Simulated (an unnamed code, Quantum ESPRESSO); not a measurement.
## TiCo (Pm-3m): electron–phonon coupling with Quantum ESPRESSO

Wanted: phonons, linewidths and couplings of TiCo (Pm-3m) from a second program.

Method: DFT PBE, scalar-relativistic, plane waves, PAW, in the first sound run; inputs show where later runs differ, in the unnamed code and Quantum ESPRESSO 7.5.

## (1) The starting structure

Symmetry: Pm-3m, No. 221, cubic system. The conventional cell has a = 2.986 Å, b = 2.986 Å, c = 2.986 Å, α = 90.00°, β = 90.00°, γ = 90.00°. Nearest to Ti lie 8 Co at 2.59 Å. Nearest to Co lie 8 Ti at 2.59 Å. Farther neighbours are not listed.

## (2) Relaxing cell and atoms

The structure is brought to rest under this functional.

Contents of input.yaml:

```yaml
crystal:
  lattice:
    - [2.98611099, 0.0, 0.0]
    - [0.0, 2.98611099, 0.0]
    - [0.0, 0.0, 2.98611099]
  atoms:
    - { symbol: Ti, position: [0.0, 0.0, 0.0] }
    - { symbol: Co, position: [0.5, 0.5, 0.5], spin: 0.6 }
kpoints:
  mp_grid: { grid: [10, 10, 10] }
hamiltonian:
  xc: pbe
scf:
  occupations: { method: gaussian, width: 0.1 }
output:
  forces: true
  stress: true
  eigenvalues: true
  populations: true
magnetization:
  spin_polarized: true
relax:
  adjacent_minimum: "off"
  f_tol: 0.005
  max_steps: 80
  cell: { stress_tol: 0.05 }
```

The run is started by

```sh
$ dft run input.yaml --threads 4 --pin off --max-ram 8192MiB --backend cpu --events-out ev --progress --plain --runs-dir out
```

Numbers of over 12 decimals in the logs are rounded to 6 here.

What it wrote:

```text
[the first part of the log is left out]
  E_aug_tail   = 0.000174  (compensation charges beyond the density's cutoff)
  E_ewald      = -3752.024944
  E_smearing   = -0.006392  (= −TS)
  E_closure    = -0.000000  (closes the sum)
  Σ components = -7626.631931   (vs F -7626.631931, Δ=0.00e0)
--- Forces (eV/Å), atoms counted from 1 ---
  atom   1  Ti    -0.00000000    -0.00000000     0.00000000
  atom   2  Co    -0.00000000    -0.00000000     0.00000000
  max |Σ_I F_I| component: 2.98e-29 eV/Å
--- Stress (GPa, compression-positive) ---
       -0.005087      -0.000000      -0.000000
       -0.000000      -0.005087      -0.000000
       -0.000000      -0.000000      -0.005087
  P = ⅓ Tr σ = -0.0051 GPa (-0.051 kbar)
--- Band table (eV; the first three rows and the last of 112) ---
  k-point 0 ↑: bands = ["-79.1016", "-42.3632", "-42.3632", "-42.3632", "-40.4196", "-16.5281", "-16.5281", "-16.5281", "8.9452", "12.4484", "12.4484", "14.7712", "14.7712", "14.7712", "17.1497", "17.1497", "19.3584", "19.3584", "19.3584"]
  k-point 1 ↑: bands = ["-79.1014", "-42.3663", "-42.3630", "-42.3630", "-40.4155", "-16.5575", "-16.5260", "-16.5260", "9.1430", "12.5255", "12.5345", "14.7563", "14.7563", "14.8022", "17.0651", "17.1823", "19.0969", "19.0969", "19.3198"]
  k-point 2 ↑: bands = ["-79.1011", "-42.3745", "-42.3625", "-42.3625", "-40.4048", "-16.6339", "-16.5206", "-16.5206", "9.7150", "12.7441", "12.7543", "14.7208", "14.7208", "14.8859", "16.8254", "17.2145", "18.5135", "18.5135", "19.2161"]
  k-point 55 ↓: bands = ["-77.9310", "-41.2424", "-41.2424", "-41.2424", "-40.3587", "-16.7879", "-16.7879", "-16.7879", "14.3422", "14.3422", "14.3422", "14.5491", "14.5491", "14.5491", "16.7441", "16.7441", "19.8075", "19.8075", "23.7996"]
--- Relaxed structure (2 steps of the walk, 2 accepted, 1 SCFs on fresh bases) ---
  F+E_penalty+E_count = -7626.63193073 eV   max|allowed force component| = 1.453e-29 eV/Å   (the final SCF, on the basis selected at the relaxed cell)
  cell:  # Å, volume = 26.6060 Å³
    - [2.985335, 0, 0]
    - [0, 2.985335, 0]
    - [0, 0, 2.985335]
  atoms:
    - { symbol: Ti, position: [0, 0, 0] }
    - { symbol: Co, position: [0.5, 0.5, 0.5] }
--- Löwdin populations: 2 sites ---
  site symbol       q [e]    m [muB]
     0     Ti     11.8314    -0.0610
     1     Co     16.8076     0.9749
  spilling = 0.012448 (of n_electrons = 29.000000)
```

The job ended after 3.5 s (4 threads of Arm Neoverse V2, shared host; peak memory 0.36 GiB; 12 s of CPU time).

Little changed from the start: no atom moved by 0.005 Å and no cell edge by 0.1 %.

Numbers from this step:

| Quantity | Value |
| --- | --- |
| magnetization | 0.8736 μB |
| absolute magnetization | 1.117 μB |
| site moments | -0.04370, 0.9885 μB |
| pressure | -0.005087 GPa |
| volume per atom | 13.30 Å³ |
| metallic on mesh | yes |
| gap on the k-mesh | 0 eV |

The largest force is now zero by symmetry and the largest stress component 0.0051 GPa.

## (3) Second program, ground state

ph.x needs a tightly converged ground state on the same k mesh; the cell is that of the step before.

This step: DFT PBE, scalar-relativistic, plane waves, GBRV ultrasoft pseudopotentials (Quantum ESPRESSO 7.5).

Contents of pw.in:

```
&control
   calculation = 'scf'
   prefix = 'x'
   outdir = './tmp'
   pseudo_dir = './pseudo'
   tprnfor = .true.
   tstress = .true.
/
&system
   ibrav = 1
   celldm(1) = 5.64146482
   nat = 2
   ntyp = 2
   ecutwfc = 52.0
   ecutrho = 416.0
   occupations = 'smearing'
   smearing = 'fd'
   degauss = 0.00734986
   nbnd = 24
   nspin = 2
   starting_magnetization(2) = 0.064
/
&electrons
   conv_thr = 1.0d-11
   mixing_beta = 0.5
/
ATOMIC_SPECIES
 Ti     47.8670  Ti.upf
 Co     58.9332  Co.upf
ATOMIC_POSITIONS crystal
 Ti     0.000000000   0.000000000   0.000000000
 Co     0.500000000   0.500000000   0.500000000
K_POINTS automatic
 8 8 8 0 0 0
```

The run is started by

```sh
$ OMP_NUM_THREADS=1 mpirun -n 4 pw.x -nk 4 -in pw.in > pw.x.log
```

What it wrote:

```text
Program PWSCF v.7.5

     This program is part of the open-source Quantum ESPRESSO suite
     for quantum simulation of materials; please cite
         "P. Giannozzi et al., J. Phys.:Condens. Matter 21 395502 (2009);
         "P. Giannozzi et al., J. Phys.:Condens. Matter 29 465901 (2017);
         "P. Giannozzi et al., J. Chem. Phys. 152 154105 (2020);
     in publications or presentations arising from this work. More details at

     G-vector sticks info
     --------------------
     sticks:   dense  smooth     PW     G-vecs:    dense   smooth      PW
     Sum        1049     517    177                25677     9045    1647

     Using Slab Decomposition

     bravais-lattice index     =            1
     lattice parameter (alat)  =       5.6415  a.u.
     unit-cell volume          =     179.5460 (a.u.)^3
     number of atoms/cell      =            2
     number of atomic types    =            2
     number of electrons       =        29.00
     number of Kohn-Sham states=           24
     kinetic-energy cutoff     =      52.0000  Ry
     charge density cutoff     =     416.0000  Ry
     scf convergence threshold =      1.0E-11
     mixing beta               =       0.5000
     number of iterations used =            8  plain     mixing
     Exchange-correlation= SLA  PW   PBE  PBE
                           (   1   4   3   4   0   0   0)

     celldm(1)=   5.641465  celldm(2)=   0.000000  celldm(3)=   0.000000
     celldm(4)=   0.000000  celldm(5)=   0.000000  celldm(6)=   0.000000

     crystal axes: (cart. coord. in units of alat)
               a(1) = (   1.000000   0.000000   0.000000 )
               a(2) = (   0.000000   1.000000   0.000000 )
               a(3) = (   0.000000   0.000000   1.000000 )

     reciprocal axes: (cart. coord. in units 2 pi/alat)
               b(1) = (  1.000000  0.000000  0.000000 )
               b(2) = (  0.000000  1.000000  0.000000 )
               b(3) = (  0.000000  0.000000  1.000000 )

     PseudoPot. # 1 for Ti read from file:
     ./pseudo/Ti.upf
     Pseudo is Ultrasoft + core correction, Zval = 12.0
     Using radial grid of  851 points,  6 beta functions with:
                l(1) =   0
                l(2) =   0
                l(3) =   1
                l(4) =   1
                l(5) =   2
                l(6) =   2
     Q(r) pseudized with  6 coefficients,  rinner =    1.000   1.000   1.000
                                                       1.000   1.000

     PseudoPot. # 2 for Co read from file:
     ./pseudo/Co.upf
     Pseudo is Ultrasoft + core correction, Zval = 17.0
     Using radial grid of  863 points,  6 beta functions with:
                l(1) =   0
                l(2) =   0
                l(3) =   1
                l(4) =   1
                l(5) =   2
                l(6) =   2
     Q(r) pseudized with  8 coefficients,  rinner =    1.200   1.200   1.200
                                                       1.200   1.200

     atomic species   valence    mass     pseudopotential
     Ti               12.00    47.86700     Ti( 1.00)
     Co               17.00    58.93320     Co( 1.00)

     Starting magnetic structure
     atomic species   magnetization
     Ti              0.000
     Co              0.064

     48 Sym. Ops., with inversion, found

   Cartesian axes

     site n.     atom                  positions (alat units)
         1        Ti     tau(   1) = (   0.0000000   0.0000000   0.0000000  )
         2        Co     tau(   2) = (   0.5000000   0.5000000   0.5000000  )

     number of k points=    35  Fermi-Dirac smearing, width (Ry)=  0.0073
                       cart. coord. in units 2pi/alat
        k(    1) = (   0.0000000   0.0000000   0.0000000), wk =   0.0019531
        k(    2) = (   0.0000000   0.0000000   0.1250000), wk =   0.0117188
        k(    3) = (   0.0000000   0.0000000   0.2500000), wk =   0.0117188
        k(    4) = (   0.0000000   0.0000000   0.3750000), wk =   0.0117188
        k(    5) = (   0.0000000   0.0000000  -0.5000000), wk =   0.0058594
        k(    6) = (   0.0000000   0.1250000   0.1250000), wk =   0.0234375
        k(    7) = (   0.0000000   0.1250000   0.2500000), wk =   0.0468750
        k(    8) = (   0.0000000   0.1250000   0.3750000), wk =   0.0468750
        k(    9) = (   0.0000000   0.1250000  -0.5000000), wk =   0.0234375
        k(   10) = (   0.0000000   0.2500000   0.2500000), wk =   0.0234375
        k(   11) = (   0.0000000   0.2500000   0.3750000), wk =   0.0468750
        k(   12) = (   0.0000000   0.2500000  -0.5000000), wk =   0.0234375
        k(   13) = (   0.0000000   0.3750000   0.3750000), wk =   0.0234375
        k(   14) = (   0.0000000   0.3750000  -0.5000000), wk =   0.0234375
        k(   15) = (   0.0000000  -0.5000000  -0.5000000), wk =   0.0058594
        k(   16) = (   0.1250000   0.1250000   0.1250000), wk =   0.0156250
[...]
k(   28) = (   0.2500000   0.2500000  -0.5000000), wk =   0.0234375
        k(   29) = (   0.2500000   0.3750000   0.3750000), wk =   0.0468750
        k(   30) = (   0.2500000   0.3750000  -0.5000000), wk =   0.0468750
        k(   31) = (   0.2500000  -0.5000000  -0.5000000), wk =   0.0117188
        k(   32) = (   0.3750000   0.3750000   0.3750000), wk =   0.0156250
        k(   33) = (   0.3750000   0.3750000  -0.5000000), wk =   0.0234375
        k(   34) = (   0.3750000  -0.5000000  -0.5000000), wk =   0.0117188
        k(   35) = (  -0.5000000  -0.5000000  -0.5000000), wk =   0.0019531

     Dense  grid:    25677 G-vectors     FFT dimensions: (  40,  40,  40)

     Smooth grid:     9045 G-vectors     FFT dimensions: (  25,  25,  25)

     Check: negative core charge=   -0.000022
     Generating pointlists ...
     new r_m :   0.3572 (alat units)  2.0153 (a.u.) for type    1
     new r_m :   0.3572 (alat units)  2.0153 (a.u.) for type    2

     Initial potential from superposition of free atoms

     starting charge      26.9999, renormalised to      29.0000

     negative rho (up, down):  6.742E-04 6.757E-04
     Starting wfcs are   23 randomized atomic wfcs +    1 random wfcs

     Self-consistent Calculation

     iteration #  1     ecut=    52.00 Ry     beta= 0.50
     Davidson diagonalization with overlap
     ethr =  1.00E-02,  avg # of iterations =  4.1

     negative rho (up, down):  2.593E-05 2.493E-05

     total energy              =    -393.13320165 Ry
     estimated scf accuracy    <      42.58827943 Ry

     total magnetization       =     0.07 Bohr mag/cell
[...]
8.8625  12.8001  12.8001  15.0966  15.0966  15.0966  17.3453  17.3453
    19.2771  19.2771  19.2771  25.4862  25.4862  25.4862  31.9797  31.9797

          k = 0.0000 0.0000 0.1250 (  1145 PWs)   bands (ev):

   -78.4635 -41.7530 -41.7466 -41.7466 -40.6041 -16.7596 -16.7115 -16.7115
     9.1704  12.9349  12.9386  15.0758  15.0758  15.1513  17.1863  17.4004
    18.8789  18.8789  19.2092  24.1733  26.1924  26.1924  31.8310  32.6958

          k = 0.0000 0.0000 0.2500 (  1141 PWs)   bands (ev):

   -78.4630 -41.7675 -41.7458 -41.7458 -40.5862 -16.8670 -16.7039 -16.7039
    10.0429  13.2211  13.3292  15.0359  15.0359  15.2919  16.7424  17.4318
    18.0952  18.0952  19.0370  22.0145  27.9054  27.9054  31.4355  33.1279

          k = 0.0000 0.0000 0.3750 (  1157 PWs)   bands (ev):

   -78.4625 -41.7817 -41.7451 -41.7451 -40.5687 -16.9728 -16.6964 -16.6964
    11.3118  13.2960  13.8717  15.0147  15.0147  15.4466  16.1414  17.0573
    17.4447  17.4447  18.8504  20.6878  30.1183  30.1183  31.0114  33.1910

          k = 0.0000 0.0000-0.5000 (  1140 PWs)   bands (ev):

   -78.4623 -41.7875 -41.7448 -41.7448 -40.5614 -17.0162 -16.6932 -16.6932
    12.4595  12.7804  14.2142  15.0137  15.0137  15.5159  15.7733  16.6697
    17.1962  17.1962  18.7679  20.4056  30.8339  32.3194  32.3194  32.8661

          k = 0.0000 0.1250 0.1250 (  1137 PWs)   bands (ev):

   -78.4633 -41.7545 -41.7501 -41.7463 -40.5975 -16.7594 -16.7522 -16.7082
[...]
k = 0.0000 0.1250 0.2500 (  1140 PWs)   bands (ev):

[...]
k = 0.0000 0.1250 0.3750 (  1147 PWs)   bands (ev):

[...]
k = 0.0000 0.1250-0.5000 (  1142 PWs)   bands (ev):

[...]
k = 0.0000 0.2500 0.2500 (  1141 PWs)   bands (ev):

[...]
k = 0.0000 0.2500 0.3750 (  1138 PWs)   bands (ev):

[...]
k = 0.0000 0.2500-0.5000 (  1134 PWs)   bands (ev):

[...]
k = 0.0000 0.3750 0.3750 (  1133 PWs)   bands (ev):

[...]
k = 0.0000 0.3750-0.5000 (  1138 PWs)   bands (ev):

[...]
k = 0.0000-0.5000-0.5000 (  1132 PWs)   bands (ev):

[...]
k = 0.1250 0.1250 0.1250 (  1135 PWs)   bands (ev):

[...]
k = 0.1250 0.1250 0.2500 (  1142 PWs)   bands (ev):

[...]
k = 0.1250 0.1250 0.3750 (  1144 PWs)   bands (ev):

[...]
k = 0.1250 0.1250-0.5000 (  1140 PWs)   bands (ev):

[...]
k = 0.1250 0.2500 0.2500 (  1148 PWs)   bands (ev):

[...]
k = 0.1250 0.2500 0.3750 (  1135 PWs)   bands (ev):

[...]
k = 0.1250 0.2500-0.5000 (  1136 PWs)   bands (ev):

[...]
k = 0.1250 0.3750 0.3750 (  1136 PWs)   bands (ev):

[...]
k = 0.1250 0.3750-0.5000 (  1138 PWs)   bands (ev):

[...]
k = 0.1250-0.5000-0.5000 (  1128 PWs)   bands (ev):

[...]
k = 0.2500 0.2500-0.5000 (  1140 PWs)   bands (ev):

[...]
k = 0.2500 0.3750-0.5000 (  1132 PWs)   bands (ev):

[...]
k = 0.2500-0.5000-0.5000 (  1128 PWs)   bands (ev):

[...]
k = 0.3750 0.3750-0.5000 (  1118 PWs)   bands (ev):

[...]
k = 0.3750-0.5000-0.5000 (  1120 PWs)   bands (ev):

[...]
k =-0.5000-0.5000-0.5000 (  1088 PWs)   bands (ev):

[...]
------ SPIN DOWN ----------

[...]
k = 0.0000 0.0000-0.5000 (  1140 PWs)   bands (ev):

[...]
k = 0.0000 0.1250-0.5000 (  1142 PWs)   bands (ev):

[...]
k = 0.0000 0.2500-0.5000 (  1134 PWs)   bands (ev):

[...]
k = 0.0000 0.3750-0.5000 (  1138 PWs)   bands (ev):

[...]
k = 0.0000-0.5000-0.5000 (  1132 PWs)   bands (ev):

[...]
k = 0.1250 0.1250 0.3750 (  1144 PWs)   bands (ev):

[...]
k = 0.1250 0.1250-0.5000 (  1140 PWs)   bands (ev):

[...]
k = 0.1250 0.2500 0.2500 (  1148 PWs)   bands (ev):

[...]
k = 0.1250 0.2500 0.3750 (  1135 PWs)   bands (ev):

[...]
k = 0.1250 0.2500-0.5000 (  1136 PWs)   bands (ev):

[...]
k = 0.1250 0.3750 0.3750 (  1136 PWs)   bands (ev):

[...]
k = 0.1250 0.3750-0.5000 (  1138 PWs)   bands (ev):

[...]
k = 0.1250-0.5000-0.5000 (  1128 PWs)   bands (ev):

[...]
k = 0.2500 0.2500 0.2500 (  1138 PWs)   bands (ev):

[...]
k = 0.2500 0.2500 0.3750 (  1136 PWs)   bands (ev):

[...]
k = 0.2500 0.2500-0.5000 (  1140 PWs)   bands (ev):

[...]
k = 0.2500 0.3750 0.3750 (  1133 PWs)   bands (ev):

[...]
k = 0.2500 0.3750-0.5000 (  1132 PWs)   bands (ev):

[...]
k = 0.2500-0.5000-0.5000 (  1128 PWs)   bands (ev):

[...]
k = 0.3750 0.3750 0.3750 (  1121 PWs)   bands (ev):

[...]
k = 0.3750 0.3750-0.5000 (  1118 PWs)   bands (ev):

[...]
13.7750  13.8442  14.1259  14.2790  14.3969  14.8552  16.1197  16.3614
    19.0388  19.4277  22.6535  22.6588  24.6472  25.9883  26.5272  27.8389

          k = 0.3750-0.5000-0.5000 (  1120 PWs)   bands (ev):

   -78.4596 -41.7662 -41.7662 -41.7625 -40.5254 -16.9448 -16.9448 -16.9012
    13.9450  13.9455  14.0524  14.0524  14.7803  14.7803  16.0062  16.2012
    19.2512  19.6828  23.4927  23.4927  23.9194  25.0627  26.8154  27.8125

          k =-0.5000-0.5000-0.5000 (  1088 PWs)   bands (ev):

   -78.4594 -41.7658 -41.7658 -41.7658 -40.5211 -16.9410 -16.9410 -16.9410
    14.1219  14.1219  14.1219  14.4498  14.4498  14.4498  16.0108  16.0108
    19.6937  19.6937  23.6115  24.9280  24.9280  24.9280  26.3134  26.3134

     the Fermi energy is    16.5435 ev

!    total energy              =    -417.79651789 Ry
     estimated scf accuracy    <          1.2E-12 Ry
     smearing contrib. (-TS)   =      -0.00616894 Ry
     internal energy E=F+TS    =    -417.79034894 Ry

     The total energy is F=E-TS. E is the sum of the following terms:
     one-electron contribution =    -212.63163931 Ry
     hartree contribution      =     121.30194425 Ry
     xc contribution           =     -50.69190694 Ry
     ewald contribution        =    -275.76874695 Ry

     total magnetization       =    -0.00 Bohr mag/cell
     absolute magnetization    =     0.00 Bohr mag/cell

     convergence has been achieved in  34 iterations

     negative rho (up, down):  3.055E-04 3.055E-04

     Forces acting on atoms (cartesian axes, Ry/au):

     atom    1 type  1   force =     0.00000000    0.00000000    0.00000000
     atom    2 type  2   force =     0.00000000    0.00000000    0.00000000

     Total force =     0.000000     Total SCF correction =     0.000000

     Computing stress (Cartesian axis) and pressure

     negative rho (up, down):  3.055E-04 3.055E-04
          total   stress  (Ry/bohr**3)                   (kbar)     P=      -25.49
  -0.00017327   0.00000000   0.00000000          -25.49        0.00        0.00
   0.00000000  -0.00017327   0.00000000            0.00      -25.49        0.00
   0.00000000   0.00000000  -0.00017327            0.00        0.00      -25.49

     Writing all to output data dir ./tmp/x.save/ :
     XML data file, charge density, pseudopotentials, collected wavefunctions

   JOB DONE.
```

Hardware: 4 MPI ranks.

Numbers from this step:

```
pressure : -2.549 GPa
```

With these potentials, mesh and smearing the cell is at -2.5 GPa, so it is not at its own rest, or the cutoff leaves a Pulay stress.

(Continued in part 2 of 6.)

[Logs are printed without paths, hosts, clocks, repeated set-up lines and the standing remarks that a program may print on its own settings, such as how far it seeks lower states.]

[Hosts, paths, dates, database ids (printed as entryN), source tags and the programs' standing remarks are cut or masked in the printed files.]
